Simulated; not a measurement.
## Simulated STM of Pb(111)-(2x2)-Cl, bridge site: cost of one run

Plane-wave DFT, RPBE, built-in PAW; Tersoff-Hamann images, but for the change named below. The cell holds 17 atoms.

File input.yaml:

```yaml
crystal:
  lattice:
    - [7.0003571337, 0.0, 0.0]
    - [3.5001785669, 6.0624871134, 0.0]
    - [0.0, 0.0, 27.3994673425]
  atoms:
    - { symbol: Pb, position: [0.0, 0.0, 0.3102250089] }
    - { symbol: Pb, position: [0.0, 0.5, 0.3102250089] }
    - { symbol: Pb, position: [0.5, 0.0, 0.3102250089] }
[... 8 atom lines left out ...]
    - { symbol: Pb, position: [0.8375230682, 0.8249538637, 0.5213379426] }
    - { symbol: Pb, position: [0.0018581289, -0.0045841354, 0.6336191102] }
    - { symbol: Pb, position: [-0.0011691531, 0.5023383061, 0.6256625658] }
    - { symbol: Pb, position: [0.5027260065, -0.0045841354, 0.6336191102] }
    - { symbol: Pb, position: [0.5044308462, 0.4911383076, 0.6280045148] }
    - { symbol: Cl, position: [0.2481973946, 0.0036052109, 0.715787568] }
kpoints:
  mp_grid: { grid: [12, 12, 1] }
hamiltonian:
  xc: rpbe
scf:
  occupations: { method: fermi_dirac, width: 0.05 }
  convergence: { dr2_threshold: 1.0e-09 }
  n_extra_bands: 33
efield:
  axis: 3
  dipole_correction: true
  ramp_position: 0.97
  ramp_width: 0.06
output:
  band_densities: [{ e_range: [-1.0, 0] }, { e_range: [0, 1.0] }]
  write_potential: true
  write_density: true
  volumetric_format: npy
```

On the command line:

```console
> dft run input.yaml --threads 4 --pin off --max-ram 12288MiB --backend cpu --events-out ev --progress --plain --runs-dir out
```

The cutoff in use is 420 eV. For reference, a run of the same kind (17 atoms, 4 k-points, 149 bands and 22,765 plane waves; 10 SCF cycles) took 19 s and 3.1 GiB on the same hardware.

What time and memory should one allow on 4 threads of AMD EPYC 9R14 (Zen 4), shared host?

A cutoff of 420 eV is a sphere of radius 10.5 Å⁻¹, so a cell of 1163 Å³ holds about V·G³/6π² = 22,725 plane waves. At two electrons a band, the 231 electrons need 116 bands, and 33 more are carried. Symmetry cuts the 12×12×1 mesh from 144 to 43 points. The run has 43 k-points, 149 bands and 22,765 plane waves. Taking the work of a cycle as k-points × spins × bands × plane waves, that is 11 times the reference, or 3.4 min at the reference's 10 cycles. The run needed as many. One copy of the wavefunctions takes 2.2 GiB at 16 bytes a coefficient, against 0.2 GiB in the reference; grids, projectors and work arrays come on top. Measured: about 3 min, with a peak of 8.8 GiB. The estimate holds within 25 %.

[Logs are printed without paths, hosts, clocks, repeated set-up lines and the standing remarks that a program may print on its own settings, such as how far it seeks lower states.]

[Hosts, paths, dates, database ids (printed as entryN), source tags and the programs' standing remarks are cut or masked in the printed files.]
